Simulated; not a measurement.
# Stack of Ta2N(OH)2 MXene under W2CF2 MXene, shifted by a third of the diagonal in a perpendicular field

Aim: how the stack of Ta2N(OH)2 MXene under W2CF2 MXene, shifted by a third of the diagonal screens a field along its normal, and what the field does to its bands. A positive field points along +c.

Main program and level: unnamed code; plane-wave DFT, PBE-D3(BJ), built-in PAW.

Most raw output is cut from this account.

## (1) Starting point

The cell holds 12 atoms: 2 H, 2 O, 2 Ta, 1 N, 2 F, 2 W and 1 C. Cell: a = 3.140 Å, b = 3.140 Å, c = 58.399 Å, α = 90.0°, β = 90.0°, γ = 120.0°. Regions: layer 1: Ta2N(OH)2 MXene, 7 atoms (2 H, 2 O, 2 Ta and 1 N); layer 2: W2CF2 MXene, 5 atoms (2 F, 2 W and 1 C). Vacuum lies along c.

## (2) Relaxing the slab

The starting cell is a guess, so the in-plane lattice and the atoms are relaxed first, with the slab cut off from its images along the normal.

input.yaml reads:

```yaml
crystal:
  lattice:
    - [3.139994, 0.0, 0.0]
    - [-1.569997, 2.7193145717, 0.0]
    - [0.0, 0.0, 58.3992836999]
  atoms:
    - { symbol: H, position: [0.3333333333, 0.6666666667, 0.3827101736] }
    - { symbol: O, position: [0.3333333333, 0.6666666667, 0.3994912013] }
    - { symbol: Ta, position: [0.6666666667, 0.3333333333, 0.4203156205], spin: 1.0 }
    - { symbol: "N", position: [0.0, 0.0, 0.4416294645] }
    - { symbol: Ta, position: [0.3333333333, 0.6666666667, 0.4629433085], spin: 1.0 }
    - { symbol: O, position: [0.6666666667, 0.3333333333, 0.4837677277] }
    - { symbol: H, position: [0.6666666667, 0.3333333333, 0.5005487554] }
    - { symbol: F, position: [0.6666666667, 0.3333333333, 0.5433574997] }
    - { symbol: W, position: [0.0, 0.0, 0.5592069189] }
    - { symbol: C, position: [0.3333333333, 0.6666666667, 0.5803236631] }
    - { symbol: W, position: [0.6666666667, 0.3333333333, 0.6014404072] }
    - { symbol: F, position: [0.0, 0.0, 0.6172898264] }
  periodic: [true, true, false]
magnetization:
  spin_polarized: true
kpoints:
  mp_grid: { grid: [12, 12, 1] }
hamiltonian:
  xc: pbe
  dispersion: d3bj
scf:
  occupations: { method: fermi_dirac, width: 0.05 }
  convergence: { dr2_threshold: 1.0e-09 }
relax:
  f_tol: 0.004
  max_steps: 90
  cell: {}
output:
  write_potential: true
  write_density: true
  volumetric_format: npy
```

Run with:

```
> dft run input.yaml --threads 4 --pin off --max-ram 12288MiB --backend cpu --events-out ev --progress --plain --runs-dir out
```

Wall time 8.8 min (4 threads of Intel Xeon Platinum 8559C (Emerald Rapids), shared host); peak memory 1.8 GiB; 34 min of CPU time.

Step by step:

```tsv
step	energy less that of the first step (eV)	largest force component (eV/Å)	volume (Å³)
1	0.0000	7.6651	498.65
2	-3.3256	4.4841	500.12
3	-3.8701	5.2659	511.97
4	-4.6132	0.8472	525.86
5	-4.7733	0.6280	535.29
6	-4.8607	0.7560	538.58
7	-4.8691	0.6700	539.19
8	-4.8757	0.4483	537.90
9	-4.8784	0.0688	537.92
10	-4.8794	0.0138	537.57
11	-4.8793	0.0150	537.64
12	-4.8793	0.0008	537.71
13*	-4.9391	0.0044	537.71
14	-4.9392	0.0282	539.48
15	-4.9382	0.0465	541.14
16	-4.9380	0.0677	541.54
17	-4.9382	0.0126	541.38
18	-4.9383	0.0049	541.34
19	-4.9383	0.0014	541.36
20*	-4.9417	0.0014	541.36
```

Relaxation steps marked * repeat the geometry before them on a plane-wave basis chosen anew for their cell, so energy and pressure can jump there.

Forces are held to the 6 operations that the run works with; a distortion that breaks them can't arise in this run.

```tsv
cell as run	before	after	change
a (Å)	3.140	3.272	+4.2 %
b (Å)	3.140	3.272	+4.2 %
```

The atoms that moved most (Å, along periodic axes as changes of fractional coordinates times the final cell, across vacuum about the mean position):

```tsv
atom	dx	dy	dz	length
F8	0.000	0.000	-0.767	0.767
W11	0.000	0.000	-0.742	0.742
Ta3	0.000	0.000	0.566	0.566
O2	0.000	0.000	0.494	0.494
H1	0.000	0.000	0.494	0.494
C10	0.000	0.000	-0.444	0.444
N4	0.000	0.000	0.334	0.334
F12	0.000	0.000	-0.293	0.293
```

This step gave:

* energy at zero smearing: -44055.4944 eV

The lattice constant a goes from 3.140 to 3.272 Å.

## (3) Single point, field 0, start network

A sawtooth potential applies the field, turning back in the middle of the vacuum. With the dipole correction the typed value is the field outside the slab. The induced dipole is small, so the SCF threshold is tight.

The cell differs from the one that the last finished run ended in (c 58.399 → 30.913 Å).

input.yaml reads:

```yaml
crystal:
  lattice:
    - [3.2716906076, 0.0, 0.0]
    - [-1.6358453038, 2.8333671795, 0.0]
    - [0.0, 0.0, 30.9127407979]
  atoms:
    - { symbol: H, position: [0.3333333333, 0.6666666667, 0.2911420912] }
    - { symbol: O, position: [0.3333333333, 0.6666666667, 0.322852278] }
    - { symbol: Ta, position: [0.6666666667, 0.3333333333, 0.3645069635] }
    - { symbol: "N", position: [0.0, 0.0, 0.3972717196] }
    - { symbol: Ta, position: [0.3333333333, 0.6666666667, 0.4313795232] }
    - { symbol: O, position: [0.6666666667, 0.3333333333, 0.4711468803] }
    - { symbol: H, position: [0.6666666667, 0.3333333333, 0.503596236] }
    - { symbol: F, position: [0.6666666667, 0.3333333333, 0.5538366846] }
    - { symbol: W, position: [0.0, 0.0, 0.6046976475] }
    - { symbol: C, position: [0.3333333333, 0.6666666667, 0.6341453216] }
    - { symbol: W, position: [0.6666666667, 0.3333333333, 0.6643853751] }
    - { symbol: F, position: [0.0, 0.0, 0.7088579088] }
kpoints:
  mp_grid: { grid: [18, 18, 1] }
  band_path:
    path: [[0, 0, 0], [0.5, 0, 0], [0.33333333, 0.33333333, 0], [0, 0, 0]]
    npoints: 16
hamiltonian:
  xc: pbe
  dispersion: d3bj
scf:
  occupations: { method: fermi_dirac, width: 0.02585 }
  convergence: { dr2_threshold: 1.0e-10 }
efield:
  axis: 3
  dipole_correction: true
  ramp_position: 0.97
  ramp_width: 0.06
  amplitude: 0
output:
  dos: { projected: true, e_range: [-6, 5] }
  bader: true
  write_potential: true
  write_density: true
  volumetric_format: npy
  elf: true
```

Elapsed: 62 s, on 4 threads; peak memory 1.2 GiB.

This step gave:

| Quantity | Value |
| --- | --- |
| energy at zero smearing | -44055.4953 eV |
| work function, upper face | 4.368 eV |
| work function, lower face | 2.668 eV |
| dipole along the normal | -0.08708 e·Å |
| step between the vacuum levels | 1.700 eV |

Running mean over a fixed 2.7 Å (it still follows the layers) of the planar mean; the ramp of the sawtooth is left out. Electron's electrostatic potential energy less the Fermi level against z:

z (Å), electron's electrostatic potential energy less the Fermi level (eV) and a bar from the least value:
```
        4        2.7 ###########################
        5        2.6 ###########################
        6        2.6 ###########################
        7        2.2 ###########################
        8        1.0 #########################
        9       -1.9 #####################
       10       -7.5 ############
       11      -12.3 #####
       12      -15.1 #
       13      -14.0 ###
       14      -10.6 ########
       15       -4.5 #################
       16       -1.7 #####################
       17       -3.5 ##################
       18      -10.1 ########
       19      -14.5 ##
       20      -15.7 
       21      -11.4 ######
       22       -4.0 ##################
       23        1.7 ##########################
       24        4.3 ##############################
       25        4.4 ##############################
       26        4.4 ##############################
       27        4.4 ##############################
```

The density of states has structure finer than the step of the table below, so its rows give means over 0.2 eV, whole bins alone (the curve runs from -6 to 1.66 eV). Peaks (eV: height): -0.57: 7.43, 0.53: 8.14, 0.67: 10.8, 0.92: 9.84, 0.97: 9.46, 1.22: 8.76, 1.53: 7.93.

The density of states by energy, zero at the Fermi level; means over each step:

```tsv
energy (eV)	density of states (states/eV a cell)
-5.8	2.45
-5.6	2.85
-5.4	2.22
-5.2	1.94
-5.0	3.02
-4.8	0.204
-4.6	0.00365
-4.4	1.03
-4.2	1.44
-4.0	2.03
-3.8	3.48
-3.6	2.72
-3.4	1.98
-3.2	1.99
-3.0	2.48
-2.8	2.99
-2.6	2.98
-2.4	1.90
-2.2	1.52
-2.0	1.52
-1.8	1.92
-1.6	2.39
-1.4	1.79
-1.2	1.98
-1.0	2.03
-0.8	2.78
-0.6	4.61
-0.4	4.20
-0.2	3.41
0.0	4.71
0.2	4.52
0.4	5.60
0.6	7.15
0.8	8.06
1.0	6.65
1.2	5.62
1.4	3.91
```

Projected DOS per atom over height of the atomic layer and energy from the Fermi level. Layers: H O Ta N Ta O H F W C W F from below.

Values in states/eV, 22 rows by 12 columns, each cell a mean:
```
0.16 0.15 1.32 0.21 1.33 0.11 0.02 0.05 0.72 0.10 0.79 0.05
0.15 0.10 0.44 0.10 0.39 0.05 0.03 0.09 1.87 0.10 1.99 0.12
0.14 0.09 0.62 0.16 0.59 0.06 0.04 0.18 2.78 0.11 2.74 0.24
0.19 0.12 1.15 0.24 1.03 0.07 0.03 0.11 1.30 0.10 0.96 0.08
0.23 0.13 0.81 0.14 0.68 0.05 0.02 0.08 0.94 0.14 1.08 0.12
0.10 0.09 0.82 0.11 0.82 0.06 0.01 0.04 0.69 0.12 0.71 0.04
0.03 0.06 0.55 0.07 0.50 0.05 0.01 0.08 1.35 0.13 1.06 0.06
0.01 0.04 0.37 0.04 0.36 0.04 0.00 0.04 0.65 0.08 0.54 0.05
0.00 0.05 0.51 0.05 0.49 0.05 0.00 0.02 0.32 0.04 0.29 0.02
0.00 0.05 0.63 0.03 0.63 0.05 0.00 0.03 0.38 0.03 0.34 0.04
0.00 0.02 0.31 0.02 0.30 0.02 0.00 0.04 0.42 0.03 0.38 0.05
0.00 0.02 0.28 0.03 0.27 0.02 0.00 0.05 0.53 0.02 0.49 0.06
0.02 0.08 0.67 0.09 0.65 0.08 0.01 0.05 0.64 0.02 0.63 0.08
0.01 0.06 0.52 0.06 0.52 0.06 0.01 0.03 0.49 0.02 0.48 0.04
0.01 0.04 0.43 0.03 0.44 0.05 0.01 0.04 0.45 0.03 0.43 0.05
0.01 0.02 0.38 0.02 0.40 0.04 0.01 0.11 1.00 0.10 0.95 0.17
0.00 0.00 0.06 0.00 0.07 0.01 0.00 0.06 0.65 0.05 0.67 0.13
0.00 0.00 0.00 0.00 0.00 0.00 0.00 0.02 0.29 0.01 0.33 0.06
0.00 0.00 0.00 0.00 0.00 0.00 0.00 0.00 0.09 0.33 0.08 0.01
0.00 0.01 0.00 0.00 0.00 0.01 0.00 0.06 0.49 1.49 0.46 0.14
0.00 0.21 0.02 0.14 0.02 0.24 0.00 0.10 0.32 0.64 0.23 0.64
0.00 0.60 0.12 0.51 0.12 0.91 0.00 0.32 0.22 0.49 0.16 0.57
```
Columns: height of the atomic layer (Å) from 9 to 21.9 (not evenly spaced); rows upwards: energy from the Fermi level (eV) from -5.96 to 1.6.

Electronic bands along the path, in eV, zero at the Fermi level:

```tsv
point	band 43	band 44	band 45	band 46	band 47	band 48	band 49	band 50
Γ	-2.26	-2.26	-0.82	-0.62	-0.37	-0.21	0.07	0.68
halfway	-2.44	-0.99	-0.97	-0.42	0.11	0.57	0.83	0.90
M	-0.82	-0.27	-0.02	0.54	0.55	0.95	1.22	1.55
halfway	-1.75	-1.05	-0.24	-0.18	0.95	0.99	1.57	1.83
K	-2.13	-1.55	-1.43	-0.96	0.92	1.22	1.87	1.92
halfway	-2.75	-1.82	-0.36	-0.06	0.42	0.67	0.86	1.06
Γ	-2.26	-2.26	-0.82	-0.62	-0.37	-0.21	0.07	0.68
```

ELF in the ca plane at fractional y = 0.333, with atoms of Ta and O and H and F and W within 0.2 Å of it. It is the smooth field of the valence electrons, not physical close to the nuclei.

Values, 5 rows by 16 columns, each cell a mean:
```
0.19 0.55 0.32 0.19 0.61 0.60 0.29 0.69 0.20 0.31 0.45 0.38 0.09 0.02 0.00 0.00
0.34 0.42 0.48 0.23 0.62 0.80 0.55 0.69 0.34 0.33 0.47 0.54 0.10 0.00 0.00 0.00
0.21 0.57 0.33 0.19 0.62 0.62 0.31 0.70 0.21 0.31 0.46 0.40 0.08 0.01 0.00 0.00
0.41 0.17 0.38 0.23 0.19 0.13 0.04 0.13 0.18 0.34 0.37 0.15 0.35 0.09 0.00 0.00
0.42 0.16 0.40 0.22 0.17 0.11 0.03 0.11 0.20 0.34 0.37 0.15 0.37 0.09 0.00 0.00
```
Columns run along c (16.0 Å, from fractional 0.32 to 0.84 of the cell), rows up along a (3.3 Å). Atoms in or near the plane, at fractional coordinates: Ta at (0.36, 0.67), O at (0.47, 0.67), H at (0.50, 0.67), F at (0.55, 0.67), W at (0.66, 0.67).

Electrostatic potential energy in the ca plane at fractional y = 0.333, with atoms of Ta and O and H and F and W within 0.2 Å of it. With pseudopotentials it is smooth inside the atoms' cores, unlike the true potential.

Ten even steps from '0' (-55 eV) to '9' (8 eV), each cell a mean:
```
99999999986446888888889999998998888753468999
99999999863002689997325679843699998510037999
99999999861001589996103238621489998400026899
99999999873003689997436779844699998510047999
99999999987556888888889999999998888764578999
99999999998888887778999999999987778888899999
99999999999999887667899999999987667899999999
99999999998888887778999999999987778888889999
```
Columns run along c (16.0 Å, from fractional 0.23 to 0.75 of the cell; values clipped at the 3rd and 97th percentile), rows up along a (3.3 Å). Atoms in or near the plane, at fractional coordinates: Ta at (0.36, 0.67), O at (0.47, 0.67), H at (0.50, 0.67), F at (0.55, 0.67), W at (0.66, 0.67).

Valence density in the ca plane at fractional y = 0.333, with atoms of Ta and O and H and F and W within 0.2 Å of it. It is the smooth field of the valence electrons, not physical close to the nuclei.

Ten steps, logarithmic in the rise over the least value, from '0' (0 e/Å³) to '9' (12 e/Å³), each cell a mean:
```
00000000000000000000001123565432223444211134
00000000000000000000000125777532224677532368
00000000000000000000000136777632224788653489
00000000000000000000000125777532224676432368
00000000000000000000001123455333222343211134
00000000000000000000011222223333333211000001
00000000000000000000012232222333443210000000
00000000000000000000011222223333332221000011
```
Columns run along c (16.0 Å, from fractional 0.05 to 0.57 of the cell), rows up along a (3.3 Å). Atoms in or near the plane, at fractional coordinates: Ta at (0.36, 0.67), O at (0.47, 0.67), H at (0.50, 0.67), F at (0.55, 0.67).

The work function of the upper face is 4.37 eV.

## (4) Single point, field 0.1 V/Å

Changes to input.yaml since step 3:

```diff
@@ -32,8 +32,6 @@
   dipole_correction: true
-  ramp_position: 0.97
-  ramp_width: 0.06
-  amplitude: 0
+  ramp_position: 0.944
+  ramp_width: 0.1203
+  amplitude: 0.1
 output:
-  dos: { projected: true, e_range: [-6, 5] }
-  bader: true
   write_potential: true
@@ -41,2 +39 @@
   volumetric_format: npy
-  elf: true
```

It took 36 s on 4 threads; peak memory 1.1 GiB.

The dipole is -0.00617 e·Å, 0.0809 e·Å from its value without field.

## (5) Single point, field -0.1 V/Å

Changes to input.yaml since step 4:

```diff
@@ -34,3 +34,3 @@
   ramp_width: 0.1203
-  amplitude: 0.1
+  amplitude: -0.1
 output:
```

The job ended after 32 s (4 threads; peak memory 1.1 GiB; 2.1 min of CPU time).

The dipole is -0.168 e·Å, -0.0804 e·Å from its value without field.

## (6) Single point, field 0.5 V/Å

Changes to input.yaml since step 5:

```diff
@@ -32,5 +32,5 @@
   dipole_correction: true
-  ramp_position: 0.944
-  ramp_width: 0.1203
-  amplitude: -0.1
+  ramp_position: 0.8912
+  ramp_width: 0.226
+  amplitude: 0.5
 output:
```

Wall time 30 s (4 threads); peak memory 1.1 GiB; 1.9 min of CPU time.

The dipole is 0.323 e·Å, 0.410 e·Å from its value without field.

## (7) Single point, field -0.3 V/Å

Changes to input.yaml since step 6:

```diff
@@ -32,6 +32,8 @@
   dipole_correction: true
-  ramp_position: 0.8912
-  ramp_width: 0.226
-  amplitude: 0.5
+  ramp_position: 0.9417
+  ramp_width: 0.125
+  amplitude: -0.3
 output:
+  dos: { projected: true, e_range: [-6, 5] }
+  bader: true
   write_potential: true
@@ -39 +41,2 @@
   volumetric_format: npy
+  elf: true
```

The job ended after 75 s (4 threads; peak memory 1.2 GiB; 5 min of CPU time).

The dipole is -0.327 e·Å, -0.240 e·Å from its value without field.

## (8) Response, atoms held

This step: plane-wave DFT, PBE-D3(BJ), built-in PAW; response to a field along the normal, atoms held.

The dipoles give the slope, and the difference of two potentials shows where the field is screened.

Numbers from this step:

- equivalent conductor thickness p/(ε₀AE): 15.75 Å
- distance between the outer atoms: 12.91 Å

The dipole of the cell by applied field:

```tsv
applied field (V/Å)	dipole of the cell (e·Å)
-0.300	-0.327
-0.100	-0.168
0.000	-0.0871
0.100	-0.00617
0.500	0.323
```

Local field over the applied field, running mean. From the potentials at -0.1 and 0.1 V/Å; running mean over 2.5 Å. Local field over applied field against z:

z (Å), local field over applied field and a bar from the least value:
```
      4.5      0.955 #############################
      5.0      0.919 ############################
      5.5      0.859 ##########################
      6.0      0.766 ########################
      6.5      0.633 ####################
      7.0      0.463 ################
      7.5      0.271 ###########
      8.0      0.094 ######
      8.5     -0.037 ###
      9.0     -0.113 #
      9.5     -0.132 
     10.0     -0.117 
     10.5     -0.082 #
     11.0     -0.053 ##
     11.5     -0.030 ###
     12.0     -0.017 ###
     12.5     -0.003 ###
     13.0      0.001 ####
     13.5      0.001 ####
     14.0     -0.002 ###
     14.5     -0.004 ###
     15.0     -0.006 ###
     15.5     -0.005 ###
     16.0     -0.003 ###
     16.5      0.000 ###
     17.0      0.002 ####
     17.5      0.004 ####
     18.0      0.002 ####
     18.5     -0.002 ###
     19.0     -0.001 ###
     19.5      0.011 ####
     20.0      0.036 ####
     20.5      0.080 ######
     21.0      0.163 ########
     21.5      0.284 ###########
     22.0      0.440 ###############
     22.5      0.604 ####################
     23.0      0.759 ########################
     23.5      0.879 ###########################
     24.0      0.954 #############################
     24.5      0.985 ##############################
     25.0      0.995 ##############################
     25.5      0.999 ##############################
     26.0      1.000 ##############################
     26.5      1.000 ##############################
```

Electrons, planar mean, per unit field. Table of induced electron density by z:

```tsv
z (Å)	induced electron density (e/Å³ per V/Å)
4.5	2.2e-4
5.0	3.9e-4
5.5	6.7e-4
6.0	0.00111
6.5	0.00171
7.0	0.00232
7.5	0.00266
8.0	0.00254
8.5	0.00153
9.0	-4.4e-4
9.5	-4.1e-4
10.0	-0.00118
10.5	1.8e-4
11.0	-2.0e-4
11.5	-4.5e-4
12.0	-1.5e-4
12.5	-8.9e-5
13.0	6.9e-5
13.5	8.6e-5
14.0	5.0e-5
14.5	-1.6e-5
15.0	-1.4e-5
15.5	7.8e-6
16.0	-2.2e-5
16.5	-3.0e-5
17.0	-7.7e-5
17.5	-6.3e-5
18.0	6.2e-5
18.5	1.1e-4
19.0	1.0e-4
19.5	7.4e-5
20.0	-6.6e-4
20.5	-7.7e-4
21.0	-4.5e-4
21.5	-0.00147
22.0	-0.00194
22.5	-0.00317
23.0	-0.00172
23.5	-6.1e-4
24.0	-2.0e-4
24.5	-6.2e-5
25.0	-2.0e-5
25.5	-6.5e-6
26.0	-2.2e-6
26.5	-8.2e-7
```

By hand: between -0.1 and 0.1 V/Å the dipole changes by 0.1613 e·Å, a slope of 0.8067 e·Å²/V. A perfect conductor of thickness t has p = ε₀AEt, so t = 180.95 × 0.8067 / 9.270 = 15.75 Å (e/ε₀ = 180.95 V·Å, A in Å²).

The induced dipole is that of a conductor 15.75 Å thick.

## (9) Relaxing in the field, field 0.1 V/Å

This step: plane-wave DFT, PBE-D3(BJ), built-in PAW.

Now the atoms may follow the field. A weak field makes forces of meV/Å to tens of meV/Å, so the force tolerance is set well below the usual one.

Changes to input.yaml since step 7:

```diff
@@ -19,6 +19,3 @@
 kpoints:
-  mp_grid: { grid: [18, 18, 1] }
-  band_path:
-    path: [[0, 0, 0], [0.5, 0, 0], [0.33333333, 0.33333333, 0], [0, 0, 0]]
-    npoints: 16
+  mp_grid: { grid: [12, 12, 1] }
 hamiltonian:
@@ -32,8 +29,9 @@
   dipole_correction: true
-  ramp_position: 0.9417
-  ramp_width: 0.125
-  amplitude: -0.3
+  ramp_position: 0.944
+  ramp_width: 0.1203
+  amplitude: 0.1
+relax:
+  f_tol: 0.001
+  max_steps: 60
 output:
-  dos: { projected: true, e_range: [-6, 5] }
-  bader: true
   write_potential: true
@@ -41,2 +39 @@
   volumetric_format: npy
-  elf: true
```

The job ended after 40 s (4 threads; peak memory 0.87 GiB; 2.5 min of CPU time).

Step by step:

```tsv
step	energy less that of the first step (eV)	largest force component (eV/Å)
1	0.0000	0.0569
2	-0.0001	0.0562
3	-0.0003	0.0074
4	-0.0003	0.0066
5	-0.0003	0.0037
6	-0.0003	0.0019
7	-0.0003	0.0008
```

Forces are held to the 6 operations that the run works with; a distortion that breaks them can't arise in this run.

The relaxed structure:

```xyz
12
Lattice="3.2717 0.0000 0.0000 -1.6358 2.8334 0.0000 0.0000 0.0000 30.9127" Properties=species:S:1:pos:R:3
H     0.0000    1.8889    8.9994
O     0.0000    1.8889    9.9802
Ta    1.6358    0.9445   11.2669
N     0.0000    0.0000   12.2816
Ta    0.0000    1.8889   13.3376
O     1.6358    0.9445   14.5671
H     1.6358    0.9445   15.5698
F     1.6358    0.9445   17.1249
W     0.0000    0.0000   18.6933
C     0.0000    1.8889   19.6011
W     1.6358    0.9445   20.5366
F     0.0000    0.0000   21.9049
```

Numbers from this step:

| Property | Result |
| --- | --- |
| energy at zero smearing | -44055.4907 eV |
| dipole along the normal | -0.007558 e·Å |

The relaxation took 7 steps and lowered the energy by 3.1e-4 eV; the largest force on the free atoms ends at 7.9e-4 eV/Å.

The dipole is -0.00756 e·Å, 0.0795 e·Å from its value without field.

(Continued in part 2 of 2.)

[Logs are printed without paths, hosts, clocks, repeated set-up lines and the standing remarks that a program may print on its own settings, such as how far it seeks lower states.]

[Hosts, paths, dates, database ids (printed as entryN), source tags and the programs' standing remarks are cut or masked in the printed files.]

[Maps of the electrostatic potential energy from the program leave out the sawtooth potential of an applied field or a dipole correction, so their vacuum need not be flat; planar profiles and work functions include it.]

[The density of states shown here was stored with 400 of the rows of the run's finer table, so its peaks can read low, often by over a quarter, or be missed, and its means over a window can be off by a tenth or more.]
